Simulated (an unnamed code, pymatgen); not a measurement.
## Simulating diffraction from Be₃Ga

Aim: the powder lines of Be3Ga, from the structure by a short script. The structure is made up (other elements in a known structure type) and was relaxed with DFT (PBEsol) in that symmetry; it need not be stable.

Library: pymatgen 2026.9.24; kinematic powder X-ray diffraction, neutral independent atoms without anomalous dispersion, Lorentz-polarisation factor of an unpolarised beam without monochromator. For the neutron runs: kinematic powder neutron diffraction, constant wavelength, bound coherent scattering lengths of natural elements, Lorentz factor 1/(sin² θ cos θ), nuclear scattering alone.

## Run 1: X-rays of λ = 0.5 Å

File sample.cif:

```cif
data_sample
_cell_length_a 3.44566
_cell_length_b 3.44566
_cell_length_c 3.44566
_cell_angle_alpha 90.0000
_cell_angle_beta 90.0000
_cell_angle_gamma 90.0000
_space_group_name_H-M_alt 'Pm-3m'
_space_group_IT_number 221
loop_
_space_group_symop_operation_xyz
  'x,y,z'
  '-x,-y,-z'
  '-y,x,z'
  'y,-x,-z'
  '-x,-y,z'
  'x,y,-z'
  'y,-x,z'
  '-y,x,-z'
  'x,-y,-z'
  '-x,y,z'
  '-y,-x,-z'
  'y,x,z'
  '-x,y,-z'
  'x,-y,z'
  'y,x,-z'
  '-y,-x,z'
  'z,x,y'
  '-z,-x,-y'
  'z,-y,x'
  '-z,y,-x'
  'z,-x,-y'
  '-z,x,y'
  'z,y,-x'
  '-z,-y,x'
  '-z,x,-y'
  'z,-x,y'
  '-z,-y,-x'
  'z,y,x'
  '-z,-x,y'
  'z,x,-y'
  '-z,y,x'
  'z,-y,-x'
  'y,z,x'
  '-y,-z,-x'
  'x,z,-y'
  '-x,-z,y'
  '-y,z,-x'
  'y,-z,x'
  '-x,z,y'
  'x,-z,-y'
  '-y,-z,x'
  'y,z,-x'
  '-x,-z,-y'
  'x,z,y'
  'y,-z,-x'
  '-y,z,x'
  'x,-z,y'
  '-x,z,-y'
loop_
_atom_site_label
_atom_site_type_symbol
_atom_site_fract_x
_atom_site_fract_y
_atom_site_fract_z
_atom_site_occupancy
  Ga1 Ga 0.000000 0.000000 0.000000 1
  Be1 Be 0.500000 0.500000 0.000000 1
```

run.py:

```python
from pymatgen.analysis.diffraction.xrd import XRDCalculator
from pymatgen.core import Structure

s = Structure.from_file("sample.cif")
print(s.composition.formula, "|", len(s), "sites | density %.3f g/cm^3" % s.density)
calc = XRDCalculator(wavelength=0.5)
pat = calc.get_pattern(s, two_theta_range=(0, 45))
print("2theta      d       I   hkl x multiplicity")
for tt, d, i, hkls in zip(pat.x, pat.d_hkls, pat.y, pat.hkls):
    if i >= 1:
        print("%7.3f %7.4f %7.2f  " % (tt, d, i) + " ".join("(" + " ".join(map(str, h["hkl"])) + ")x%d" % h["multiplicity"] for h in hkls))
```

```console
$ python run.py
```

```text
Be3 Ga1 | 4 sites | density 3.928 g/cm^3
2theta      d       I   hkl x multiplicity
  8.322  3.4457  100.00  (1 0 0)x6
 11.779  2.4364   85.64  (1 1 0)x12
 14.439  1.9894   59.56  (1 1 1)x8
 16.687  1.7228   29.45  (2 0 0)x6
 18.674  1.5409   46.80  (2 1 0)x24
 20.474  1.4067   35.03  (2 1 1)x24
 23.684  1.2182   20.23  (2 2 0)x12
 25.144  1.1486   21.85  (2 2 1)x24 (3 0 0)x6
 26.528  1.0896   14.38  (3 1 0)x24
 27.848  1.0389   22.94  (3 1 1)x24
 29.113  0.9947    6.46  (2 2 2)x8
 30.330  0.9557    8.58  (3 2 0)x24
 31.504  0.9209   14.69  (3 2 1)x48
 33.742  0.8614    2.66  (4 0 0)x6
 34.813  0.8357    9.64  (4 1 0)x24 (3 2 2)x24
 35.856  0.8121    6.37  (4 1 1)x24 (3 3 0)x12
 36.874  0.7905    7.31  (3 3 1)x24
 37.868  0.7705    6.52  (4 2 0)x24
 38.840  0.7519    5.99  (4 2 1)x48
 39.792  0.7346    2.70  (3 3 2)x24
 41.642  0.7033    4.37  (4 2 2)x24
 42.541  0.6891    2.53  (4 3 0)x24 (5 0 0)x6
 43.426  0.6757    5.56  (4 3 1)x48 (5 1 0)x24
 44.297  0.6631    4.53  (5 1 1)x24 (3 3 3)x8
```

Run time: 1.6 s on 4 threads of Arm Neoverse V1, on a shared host, peak memory 0.16 GiB.

24 lines are printed; the strongest is 100 at 8.32° (d = 3.446 Å).

## Run 2: neutrons of λ = 1 Å

File run.py:

```python
from pymatgen.analysis.diffraction.neutron import NDCalculator
from pymatgen.io.cif import CifParser

s = CifParser("sample.cif", occupancy_tolerance=1.01).parse_structures(primitive=False)[0]
print(s.composition.formula, "|", len(s), "sites | density %.3f g/cm^3" % s.density)
calc = NDCalculator(wavelength=1)
pat = calc.get_pattern(s, two_theta_range=(0, 80))
rows = sorted(zip(pat.y, pat.x, pat.d_hkls, pat.hkls), key=lambda r: -r[0])[:25]
print("the strongest lines\n     I   2theta       d  hkl")
for i, tt, d, hkls in rows:
    print("%6.1f %8.3f %7.4f  " % (i, tt, d) + " ".join("(" + " ".join(map(str, h["hkl"])) + ")x%d" % h["multiplicity"] for h in hkls))
```

```console
$ python run.py
```

```text
Be3 Ga1 | 4 sites | density 3.928 g/cm^3
the strongest lines
     I   2theta       d  hkl
 100.0   29.113  1.9894  (1 1 1)x8
  90.3   57.538  1.0389  (3 1 1)x24
  59.7   48.464  1.2182  (2 2 0)x12
  59.2   78.473  0.7905  (3 3 1)x24
  56.9   33.742  1.7228  (2 0 0)x6
  28.0   60.354  0.9947  (2 2 2)x8
  16.7   70.963  0.8614  (4 0 0)x6
   0.1   23.684  2.4364  (1 1 0)x12
   0.1   16.687  3.4457  (1 0 0)x6
   0.0   37.868  1.5409  (2 1 0)x24
   0.0   41.642  1.4067  (2 1 1)x24
   0.0   65.770  0.9209  (3 2 1)x48
   0.0   51.613  1.1486  (2 2 1)x24 (3 0 0)x6
   0.0   73.497  0.8357  (4 1 0)x24 (3 2 2)x24
   0.0   54.630  1.0896  (3 1 0)x24
   0.0   75.998  0.8121  (4 1 1)x24 (3 3 0)x12
   0.0   63.095  0.9557  (3 2 0)x24
```

It took 1.5 s on 4 threads of Arm Neoverse V1, with other jobs on the host, peak memory 0.16 GiB.

17 lines are printed; the strongest is 111 at 29.11° (d = 1.989 Å).

## Run 3

Contents of run.py:

```python
from pymatgen.analysis.diffraction.xrd import XRDCalculator
from pymatgen.core import Lattice, Structure

s = Structure.from_spacegroup(
    "Pm-3m", Lattice.cubic(3.44566),
    ["Ga", "Be"],
    [[0, 0, 0],
     [0.5, 0.5, 0]], tol=1e-3)
print(s.composition.formula, "|", len(s), "sites | density %.3f g/cm^3" % s.density)
calc = XRDCalculator(wavelength="CuKa", symprec=0.8, debye_waller_factors={"Ga": 0.8, "Be": 1.16})
pat = calc.get_pattern(s, two_theta_range=(5, 90))
rows = sorted(zip(pat.y, pat.x, pat.d_hkls, pat.hkls), key=lambda r: -r[0])[:25]
print("the strongest lines\n     I   2theta       d  hkl")
for i, tt, d, hkls in rows:
    print("%6.1f %8.3f %7.4f  " % (i, tt, d) + " ".join("(" + " ".join(map(str, h["hkl"])) + ")x%d" % h["multiplicity"] for h in hkls))
```

```console
$ python run.py
```

```text
Be3 Ga1 | 4 sites | density 3.928 g/cm^3
the strongest lines
     I   2theta       d  hkl
 100.0   25.857  3.4457  (1 0 0)x6
  77.8   36.892  2.4364  (1 1 0)x12
  48.7   45.601  1.9894  (1 1 1)x8
  33.0   60.038  1.5409  (2 1 0)x24
  23.1   66.465  1.4067  (2 1 1)x24
  22.0   53.163  1.7228  (2 0 0)x6
  13.2   84.321  1.1486  (3 0 0)x6 (2 2 1)x24
  11.9   78.517  1.2182  (2 2 0)x12
```

It took 1.5 s on 4 threads of Arm Neoverse V1, on a shared host, peak memory 0.17 GiB.

The tolerance is unsoundly loose, but the program finds the same group here.

**Reading.** The cell of run 1 is cubic, Pm-3m. In the true structure no condition holds for general hkl: the lattice is primitive. The space group sets no further condition on zones or rows. Absences alone leave P23, Pm-3, P432, P-43m and Pm-3m; intensities must choose among them.

[Logs are printed without paths, hosts, clocks, repeated set-up lines and the standing remarks that a program may print on its own settings, such as how far it seeks lower states.]

[A formula made up here can match a known compound.]
